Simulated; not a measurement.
# ZrS2 on WS2: bands of a van der Waals stack

Aim: the bands of ZrS2 on WS2, sorted by sheet, and how their edges line up. Spin–orbit coupling is left out of the bands unless a step names it.

Main program and level: unnamed code; DFT, PBEsol, plane-wave PAW, default files, scalar-relativistic.

**1. Starting point**

The cell holds 21 atoms: 14 S, 3 Zr and 4 W. Its edges and angles: a = 6.302 Å, b = 6.302 Å, c = 23.196 Å, α = 90.0°, β = 90.0°, γ = 120.0°. It derives from ZrS2 and WS2. How the cell was made: stack; lower: WS2; upper: ZrS2; cells lower: 4; cells upper: 3; strain percent: 0.23. Regions: upper, 9 atoms (6 S and 3 Zr); lower, 12 atoms (8 S and 4 W). Vacuum lies along c.

**2. Relaxing the atoms**

The cut or typed positions aren't at rest, and spectra shift with geometry, so the relaxation comes first. A dipole correction cancels the field between unlike faces. A dispersion term is on, which sets the spacing of the sheets.

input.yaml reads:

```yaml
crystal:
  lattice:
    - [6.3016713852, 0.0, 0.0]
    - [-3.1508356926, 5.4574075059, 0.0]
    - [0.0, 0.0, 23.195997001]
  atoms:
    - { symbol: S, position: [0.333333333, 0.333333334, 0.698223793] }
    - { symbol: S, position: [0.666666667, 0.0, 0.698223793] }
    - { symbol: S, position: [0.0, 0.666666667, 0.698223793] }
    - { symbol: Zr, position: [0.0, 0.0, 0.63537588] }
    - { symbol: Zr, position: [0.333333333, 0.666666667, 0.63537588] }
    - { symbol: Zr, position: [0.666666667, 0.333333333, 0.63537588] }
    - { symbol: S, position: [0.333333333, 1.0, 0.572527967] }
    - { symbol: S, position: [0.666666667, 0.666666666, 0.572527967] }
    - { symbol: S, position: [0.0, 0.333333333, 0.572527967] }
    - { symbol: S, position: [0.0, 0.5, 0.436728674] }
    - { symbol: S, position: [0.0, 0.0, 0.436728674] }
    - { symbol: S, position: [0.5, 0.5, 0.436728674] }
    - { symbol: S, position: [0.5, 0.0, 0.436728674] }
    - { symbol: W, position: [0.166666666, 0.333333333, 0.368442035] }
    - { symbol: W, position: [0.166666666, 0.833333333, 0.368442035] }
    - { symbol: W, position: [0.666666666, 0.333333333, 0.368442035] }
    - { symbol: W, position: [0.666666666, 0.833333333, 0.368442035] }
    - { symbol: S, position: [0.0, 0.5, 0.301776207] }
    - { symbol: S, position: [0.0, 0.0, 0.301776207] }
    - { symbol: S, position: [0.5, 0.5, 0.301776207] }
    - { symbol: S, position: [0.5, 0.0, 0.301776207] }
kpoints:
  mp_grid: { grid: [6, 6, 1] }
scf:
  occupations: { method: fermi_dirac, width: 0.02 }
  n_extra_bands: 16
hamiltonian:
  xc: pbesol
  pseudopotentials: { kind: paw }
  dispersion: d3bj
output:
  forces: true
  write_potential: true
  volumetric_format: []
efield:
  axis: 3
  dipole_correction: true
relax:
  f_tol: 0.03
  max_steps: 45
```

Run with:

```bash
> dft run input.yaml --threads 4 --pin off --max-ram 20480MiB --backend cpu --events-out ev --progress --plain --runs-dir out
```

Numbers of over 12 decimals in the logs are rounded to 6 here.

The log of the run:

```text
scf.n_extra_bands = 16 over 88 filled bands (N_el = 176.0): the run solves 104 bands
Engine: dft, aarch64-unknown-linux-gnu
Pseudopotentials: kind: paw
Pseudopotential: S, paw, valence charge 6, recommended cutoff 420 eV (normal), S.paw
Pseudopotential: Zr, paw, valence charge 12, recommended cutoff 420 eV (normal), Zr.paw
Pseudopotential: W, paw, valence charge 14, recommended cutoff 420 eV (normal), W.paw
Functional definition: PBEsol
  exchange = pbesol_x
  correlation = pbesol_c
Crystal: 21 atoms, lattice volume = 797.729 Å³
Basis set: ecut = 420 eV, 15629 PW (Γ), exchange–correlation on 90×90×320 points (8 copies of the dense FFT grid, shifted against one another)
Bands: 104, of which v1, the nominal top of the filled ones, is band 88 counted from 1 (87 counted from 0)
Symmetry: 3 space group operations
Space group: P3 (ITA 143), of the structure as read, at distance tolerance 9.3e-5 Å
k-points: 8 of 36 (time reversal used)
Non-local potential: S, projectors of the file, l = 0: 2, l = 1: 2, l = 2: 2
Non-local potential: Zr, projectors of the file, l = 0: 3, l = 1: 2, l = 2: 2, l = 3: 2
Non-local potential: W, projectors of the file, l = 0: 3, l = 1: 2, l = 2: 2, l = 3: 1
PAW form: soft (Blöchl's): semilocal exchange-correlation on the pseudo side does not see the compensation charge
PAW frozen core: S, regenerated for the run's functional, and the local potential with it (the file was generated under x = pbe(κ = 0.804, μ = 0.219515), c = pbe(β = 0.066725))
PAW frozen core: Zr, regenerated for the run's functional, and the local potential with it (the file was generated under x = pbe(κ = 0.804, μ = 0.219515), c = pbe(β = 0.066725))
PAW frozen core: W, regenerated for the run's functional, and the local potential with it (the file was generated under x = pbe(κ = 0.804, μ = 0.219515), c = pbe(β = 0.066725))
PAW one-centre angular grid: S, 110 points (default); XC on 64 Gauss nodes
PAW one-centre angular grid: Zr, 590 points (default); XC on 64 Gauss nodes
PAW one-centre angular grid: W, 590 points (default); XC on 64 Gauss nodes
Initial density: superposition of atomic densities (neutral atoms: chi_scale 0, normalization atom), corrected by the library's trained network
Initial wavefunctions: pseudopotential atomic-orbital guess
Functional: x = pbesol(κ = 0.804, μ = 0.123457), c = pbesol(β = 0.046)
SCF iter   1: F=—  HF=-65831.662209 eV  |F-HF|=—  |Δ(HF+E_count)|=         —  Δρ=5.72e-3  dr2=9.68e-1  ethr=1.77e-3  p=-0.163 e·Å  D=-3.69e-2 V/Å  ΔV_dip=0.86 eV  dr2_dipole=1.49e-1  V_vac-E_F(+/−)=5.84/4.99 eV  ⟨swp⟩=8.8  Hψ=3609  notcnv=0  defer=5
efield: sawtooth ramp at fractional position 0.9500 (placed from the atoms, in the widest stretch of the axis that holds none; the zero of the levels goes with the place), width 0.1000; the density the first Hamiltonian is built on has a dipole p = -0.163 e·Å; the dipole correction subtracts the counter field D = -3.69e-2 V/Å, which shifts the + side's vacuum level by +0.86 eV against the − side's; the planar-averaged density in the ramp window peaks in size at 6.1e-5 e/Å³
preconditioner: auto → Resta (q_TF=auto, 2.121 Å⁻¹)  ε∞=4.6  [insulator: Δε(μ)=0.922 eV  Ē_g=7.618 eV  σ=0.020 eV  W_gap=1.00  n_scr=122 (ndim 8)  ℏωp=14.4 eV  f_vac=0.465  D(μ)=0.00/eV (n_scr^D=0)  ε∞_Penn≈4.6  vacuum switching on, ρ_ref=4.2e-3 e/Å³]
SCF iter   2: F=—  HF=-65831.539484 eV  |F-HF|=—  |Δ(HF+E_count)|=   1.23e-1  Δρ=2.95e-3  dr2=1.73e-1  ethr=5.50e-4  p=-0.046 e·Å  D=-1.05e-2 V/Å  ΔV_dip=0.24 eV  dr2_dipole=1.89e-3  V_vac-E_F(+/−)=5.69/5.45 eV  ⟨swp⟩=2.4  Hψ=1354  notcnv=0  defer=83
SCF iter   3: F=—  HF=-65831.516816 eV  |F-HF|=—  |Δ(HF+E_count)|=   2.27e-2  Δρ=1.26e-3  dr2=4.07e-2  ethr=9.85e-5  p=-0.063 e·Å  D=-1.43e-2 V/Å  ΔV_dip=0.33 eV  dr2_dipole=7.13e-3  V_vac-E_F(+/−)=5.74/5.41 eV  ⟨swp⟩=2.4  Hψ=1166  notcnv=0  defer=85
SCF iter   4: F=—  HF=-65831.509856 eV  |F-HF|=—  |Δ(HF+E_count)|=   6.96e-3  Δρ=6.54e-4  dr2=1.45e-2  ethr=2.31e-5  p=-0.024 e·Å  D=-5.38e-3 V/Å  ΔV_dip=0.12 eV  dr2_dipole=4.20e-4  V_vac-E_F(+/−)=5.66/5.53 eV  ⟨swp⟩=3.5  Hψ=1240  notcnv=0  defer=85
SCF iter   5: F=—  HF=-65831.506603 eV  |F-HF|=—  |Δ(HF+E_count)|=   3.25e-3  Δρ=2.23e-4  dr2=1.09e-3  ethr=8.26e-6  p=-0.023 e·Å  D=-5.22e-3 V/Å  ΔV_dip=0.12 eV  dr2_dipole=6.90e-5  V_vac-E_F(+/−)=5.63/5.51 eV  ⟨swp⟩=2.5  Hψ=1267  notcnv=0  defer=81
SCF iter   6: F=—  HF=-65831.506422 eV  |F-HF|=—  |Δ(HF+E_count)|=   1.81e-4  Δρ=1.27e-4  dr2=3.31e-4  ethr=6.20e-7  p=-0.018 e·Å  D=-4.16e-3 V/Å  ΔV_dip=0.10 eV  dr2_dipole=3.44e-6  V_vac-E_F(+/−)=5.62/5.52 eV  ⟨swp⟩=2.1  Hψ=1202  notcnv=0  defer=81
SCF iter   7: F=-65831.506395 eV  HF=-65831.506389 eV  |F-HF|=5.64e-6  |Δ(HF+E_count)|=   3.26e-5  Δρ=4.15e-5  dr2=1.44e-5  ethr=1.28e-8  p=-0.018 e·Å  D=-4.15e-3 V/Å  ΔV_dip=0.10 eV  dr2_dipole=4.55e-8  V_vac-E_F(+/−)=5.62/5.52 eV  ⟨swp⟩=12.6  Hψ=8902  notcnv=0
SCF 1 converged in 7 iterations: F = -65831.506395 eV  dr2 = 1.44e-5
  greatest PAW one-centre occupation: 1.000 electrons in one spin orbital (limit 2), on the W atom at site 16 (counted from 0), in its partial waves of l = 0
relax step   1: F+E_penalty+E_count = -65831.50639490 eV  Δ(F+E_penalty+E_count) = +0.000e0 eV  max|allowed force component| = 6.981e-1 eV/Å  Δτ_max = 0.0000 Å  (7 SCF iters, dr2 threshold 2.25e-5 eV, accepted)
Initial density: handed on by an earlier stage of this run
Initial wavefunctions: those handed on with the density
iter 1 solved again at ethr=4.90e-4 eV; its pass at ethr=3.10e-3 eV (dr2=8.62e-1 eV) is discarded
SCF iter   1: F=—  HF=-65831.707661 eV  |F-HF|=—  |Δ(HF+E_count)|=         —  Δρ=1.01e-2  dr2=8.81e-1  ethr=4.90e-4  p=-0.018 e·Å  D=-4.15e-3 V/Å  ΔV_dip=0.10 eV  dr2_dipole=9.13e-4  V_vac-E_F(+/−)=5.55/5.45 eV  ⟨swp⟩=1.2  Hψ=3565  notcnv=0  defer=75
efield: sawtooth ramp at fractional position 0.9500 (handed on by an earlier solve), width 0.1000; the density the first Hamiltonian is built on has a dipole p = -0.018 e·Å; the dipole correction subtracts the counter field D = -4.15e-3 V/Å, which shifts the + side's vacuum level by +0.10 eV against the − side's; the planar-averaged density in the ramp window peaks in size at 2.4e-6 e/Å³
preconditioner: auto → Resta (q_TF=auto, 2.121 Å⁻¹)  ε∞=4.5  [insulator: Δε(μ)=0.374 eV  Ē_g=7.680 eV  σ=0.020 eV  W_gap=1.00  n_scr=122 (ndim 8)  ℏωp=14.4 eV  f_vac=0.481  D(μ)=0.00/eV (n_scr^D=0)  ε∞_Penn≈4.5  vacuum switching on, ρ_ref=4.3e-3 e/Å³]
[...]
relax step   4: F+E_penalty+E_count = -65831.58338640 eV  Δ(F+E_penalty+E_count) = -2.115e-4 eV  max|allowed force component| = 3.438e-2 eV/Å  Δτ_max = 0.0048 Å  (6 SCF iters, accepted)
SCF iter   1: F=—  HF=-65831.584307 eV  |F-HF|=—  |Δ(HF+E_count)|=         —  Δρ=4.57e-4  dr2=8.31e-4  ethr=5.32e-6  p=-0.032 e·Å  D=-7.24e-3 V/Å  ΔV_dip=0.17 eV  dr2_dipole=4.60e-6  V_vac-E_F(+/−)=5.59/5.42 eV  ⟨swp⟩=3.0  Hψ=1776  notcnv=0  defer=81
efield: sawtooth ramp at fractional position 0.9500 (handed on by an earlier solve), width 0.1000; the density the first Hamiltonian is built on has a dipole p = -0.032 e·Å; the dipole correction subtracts the counter field D = -7.24e-3 V/Å, which shifts the + side's vacuum level by +0.17 eV against the − side's; the planar-averaged density in the ramp window peaks in size at 1.9e-6 e/Å³
SCF iter   2: F=—  HF=-65831.584162 eV  |F-HF|=—  |Δ(HF+E_count)|=   1.45e-4  Δρ=2.32e-4  dr2=1.95e-4  ethr=4.72e-7  p=-0.031 e·Å  D=-7.07e-3 V/Å  ΔV_dip=0.16 eV  dr2_dipole=6.07e-9  V_vac-E_F(+/−)=5.58/5.42 eV  ⟨swp⟩=2.0  Hψ=1322  notcnv=0  defer=81
SCF iter   3: F=—  HF=-65831.584139 eV  |F-HF|=—  |Δ(HF+E_count)|=   2.30e-5  Δρ=4.73e-5  dr2=6.65e-5  ethr=1.11e-7  p=-0.031 e·Å  D=-7.14e-3 V/Å  ΔV_dip=0.17 eV  dr2_dipole=3.62e-6  V_vac-E_F(+/−)=5.59/5.42 eV  ⟨swp⟩=2.0  Hψ=1297  notcnv=0  defer=81
SCF iter   4: F=—  HF=-65831.583803 eV  |F-HF|=—  |Δ(HF+E_count)|=   3.36e-4  Δρ=1.76e-5  dr2=5.51e-6  ethr=3.78e-8  p=-0.031 e·Å  D=-7.01e-3 V/Å  ΔV_dip=0.16 eV  dr2_dipole=1.37e-7  V_vac-E_F(+/−)=5.58/5.42 eV  ⟨swp⟩=2.0  Hψ=1015  notcnv=0  defer=81
SCF iter   5: F=—  HF=-65831.583803 eV  |F-HF|=—  |Δ(HF+E_count)|=   1.71e-7  Δρ=5.25e-6  dr2=4.53e-7  ethr=3.13e-9  p=-0.031 e·Å  D=-7.03e-3 V/Å  ΔV_dip=0.16 eV  dr2_dipole=3.38e-9  V_vac-E_F(+/−)=5.58/5.42 eV  ⟨swp⟩=2.5  Hψ=1218  notcnv=0  defer=81
SCF iter   6: F=—  HF=-65831.583803 eV  |F-HF|=—  |Δ(HF+E_count)|=   4.83e-8  Δρ=2.80e-6  dr2=1.65e-7  ethr=5.68e-11  p=-0.031 e·Å  D=-7.03e-3 V/Å  ΔV_dip=0.16 eV  dr2_dipole=8.36e-9  V_vac-E_F(+/−)=5.58/5.42 eV  ⟨swp⟩=11.2  Hψ=6784  notcnv=0
SCF iter   7: F=-65831.583803 eV  HF=-65831.583803 eV  |F-HF|=1.08e-8  |Δ(HF+E_count)|=   4.76e-9  Δρ=1.04e-6  dr2=2.04e-8  ethr=5.68e-11  p=-0.031 e·Å  D=-7.03e-3 V/Å  ΔV_dip=0.16 eV  dr2_dipole=3.34e-11  V_vac-E_F(+/−)=5.58/5.42 eV  ⟨swp⟩=10.2  Hψ=6248  notcnv=0
SCF 5 converged in 7 iterations: F = -65831.583803 eV  dr2 = 2.04e-8
relax step   5: F+E_penalty+E_count = -65831.58380334 eV  Δ(F+E_penalty+E_count) = -4.169e-4 eV  max|allowed force component| = 3.591e-3 eV/Å  Δτ_max = 0.0166 Å  (7 SCF iters, accepted)
NSCF: frozen V_eff on 8 k-points
the band table was solved once a step of the walk had ended and its energy, with any forces and stress, was formed, with the checks that follow a solve (4560 applications of the Hamiltonian). They found nothing against the state; the energy, forces and stress were not computed again (output.eigenvalues in the input reference)
SCF converged after 7 iterations
Free energy (F): -65831.583803 eV
Harris-Foulkes:  -65831.583803 eV  (|F-HF|=1.08e-8)
Internal energy: -65831.583803 eV  (E = F + TS)
E sigma→0 (E₀):  -65831.583803 eV
Entropy (-TS):   -0.000001 eV (-0.000 meV/atom)
Fermi energy:    2.368728 eV
Dipole field:    D = -0.007031 V/Å  (p = -0.030995 e·Å, saw-weighted, corrected)
Work function:   Φ+ = 5.5841 eV   Φ− = 5.4210 eV
Levels:          The Fermi level and band energies are counted from a zero that moves with the ramp; work functions are not
--- Per-component energies (eV) ---
  E_band       = -2569.595002
  E_kinetic    = 4310.772987
  E_local      = -99981.814558  (includes V_loc(G=0)·N_el)
  E_nonlocal   = 651.652999
  E_hartree    = 48015.621179
  E_xc         = -2896.338653
  E_vxc        = -2759.272768  (∫ρ·V_xc dr)
  E_paw        = -50621.467079  (= ΣΔE_a)
  E_vpaw       = -821.555659  (= ΣTr[D̂ρ^β])
  E_aug_tail   = -0.000186  (compensation charges beyond the density's cutoff)
  E_efield     = 0.000109  (sawtooth field / dipole correction)
  E_vefield    = -0.627238  (∫n·V_field dr)
  E_ewald      = 34693.834505
  E_disp       = -6.096725  (pairwise vdW)
  E_core_change = 2.251620  (= ΣΔE_core)
  E_smearing   = -0.000001  (= −TS)
  E_closure    = 0.000000  (closes the sum)
  Σ components = -65831.583803   (vs F -65831.583803, Δ=0.00e0)
--- Forces (eV/Å), atoms counted from 1 ---
  atom   1  S      0.00124460     0.00342797     0.00248677
  atom   2  S     -0.00359101    -0.00063613     0.00248677
  atom   3  S      0.00234641    -0.00279184     0.00248677
  atom   4  Zr     0.00000000     0.00000000    -0.00023135
  atom   5  Zr     0.00000000     0.00000000     0.00044423
  atom   6  Zr    -0.00000000     0.00000000     0.00094483
  atom   7  S     -0.00234727    -0.00156156    -0.00323514
  atom   8  S     -0.00017872     0.00281357    -0.00323514
  atom   9  S      0.00252598    -0.00125201    -0.00323514
  atom  10  S     -0.00001460     0.00054588     0.00106400
  atom  11  S      0.00000000     0.00000000    -0.00230613
  atom  12  S     -0.00046545    -0.00028559     0.00106400
  atom  13  S      0.00048005    -0.00026029     0.00106400
  atom  14  W      0.00006567    -0.00010355    -0.00025153
  atom  15  W     -0.00012251    -0.00000510    -0.00025153
  atom  16  W      0.00000000    -0.00000000     0.00099286
  atom  17  W      0.00005684     0.00010864    -0.00025153
  atom  18  S      0.00009968     0.00025447    -0.00032702
  atom  19  S     -0.00000000     0.00000000     0.00097495
  atom  20  S     -0.00027022    -0.00004091    -0.00032702
  atom  21  S      0.00017054    -0.00021357    -0.00032702
  max |Σ_I F_I| component: 3.06e-5 eV/Å
--- Band table (eV; the first three rows and the last of 8) ---
  k-point 0: bands = [... 84 lower, 1.1194, 1.5176, 1.5176, 2.1576, 3.1605, 3.1605, 3.8895, 3.9067, ... 12 higher]
  k-point 1: bands = [... 84 lower, 1.2124, 1.3430, 1.3520, 2.0867, 3.3405, 3.4031, 3.6113, 3.8181, ... 12 higher]
  k-point 2: bands = [... 84 lower, 1.2060, 1.4177, 1.4286, 1.7698, 2.9954, 3.5543, 3.6466, 3.6966, ... 12 higher]
  k-point 7: bands = [... 84 lower, 1.1589, 1.1759, 1.1764, 2.0326, 2.7723, 2.7779, 2.7852, 3.9291, ... 12 higher]
--- Relaxed structure (5 steps of the walk, 5 accepted, 0 SCFs on fresh bases) ---
  F+E_penalty+E_count = -65831.58380334 eV   max|allowed force component| = 3.591e-3 eV/Å
  atoms:
    - { symbol: S, position: [0.335440, 0.335023, 0.692201] }
    - { symbol: S, position: [0.664977, 0.000416915, 0.692201] }
    - { symbol: S, position: [-0.000416915, 0.664560, 0.692201] }
    - { symbol: Zr, position: [3.5915018886074275e-17, 1.7516750646362003e-18, 0.631424] }
    - { symbol: Zr, position: [0.333333, 0.666667, 0.629714] }
    - { symbol: Zr, position: [0.666667, 0.333333, 0.629094] }
    - { symbol: S, position: [0.330648, 0.999586, 0.568195] }
    - { symbol: S, position: [0.668938, 0.669352, 0.568195] }
    - { symbol: S, position: [0.000414322, 0.331062, 0.568195] }
    - { symbol: S, position: [0.000168615, 0.502164, 0.440042] }
    - { symbol: S, position: [3.8024937991930676e-17, 1.7516750646362103e-18, 0.440521] }
    - { symbol: S, position: [0.497836, 0.498005, 0.440042] }
    - { symbol: S, position: [0.501995, -0.000168615, 0.440042] }
    - { symbol: W, position: [0.165423, 0.333051, 0.372947] }
    - { symbol: W, position: [0.167628, 0.834577, 0.372947] }
    - { symbol: W, position: [0.666667, 0.333333, 0.372932] }
    - { symbol: W, position: [0.666949, 0.832372, 0.372947] }
    - { symbol: S, position: [3.969147202004253e-5, 0.500961, 0.305581] }
    - { symbol: S, position: [3.803040635825153e-17, 1.7516750646362103e-18, 0.305589] }
    - { symbol: S, position: [0.499039, 0.499078, 0.305581] }
    - { symbol: S, position: [0.500922, -3.969147201996451e-5, 0.305581] }
```

The job ended after 1.8 min (4 threads of Arm Neoverse V1, shared host; peak memory 2 GiB).

Relaxation path:

```csv
step,energy less that of the first step (eV),largest force component (eV/Å)
1,0.0000,0.6981
2,-0.0643,0.1702
3,-0.0768,0.0308
4,-0.0770,0.0344
5,-0.0774,0.0036
```

Forces are held to the 3 operations that the run works with; a distortion that breaks them can't arise in this run.

The atoms that moved most (Å):

```csv
atom,dx,dy,dz,length
Zr6,0.000,0.000,-0.146,0.146
S2,-0.012,0.002,-0.140,0.140
S3,0.004,-0.011,-0.140,0.140
S1,0.008,0.009,-0.140,0.140
Zr5,0.000,0.000,-0.131,0.131
W15,0.002,0.007,0.104,0.105
W17,0.005,-0.005,0.104,0.105
W14,-0.007,-0.002,0.104,0.105
```

This step gave:

```yaml
free_energy: -65831.5838 eV
fermi_energy: 2.369 eV
symmetry_operations: 3
gap_on_the_k_mesh: 0.4410 eV
ionisation_potential_upper_face: 5.795 eV
upper_vacuum_level_less_the_lowest_empty_level_kohn_sham_affinity: 5.354 eV
ionisation_potential_lower_face: 5.632 eV
```

The relaxation ends 3.7 meV an atom lower, with a largest force component of 0.0036 eV/Å.

(Continued in part 2 of 4.)

[Logs are printed without paths, hosts, clocks, repeated set-up lines and the standing remarks that a program may print on its own settings, such as how far it seeks lower states.]

[Hosts, paths, dates, database ids (printed as entryN), source tags and the programs' standing remarks are cut or masked in the printed files.]

[Maps of the electrostatic potential energy from the program leave out the sawtooth potential of an applied field or a dipole correction, so their vacuum need not be flat; work functions include it.]
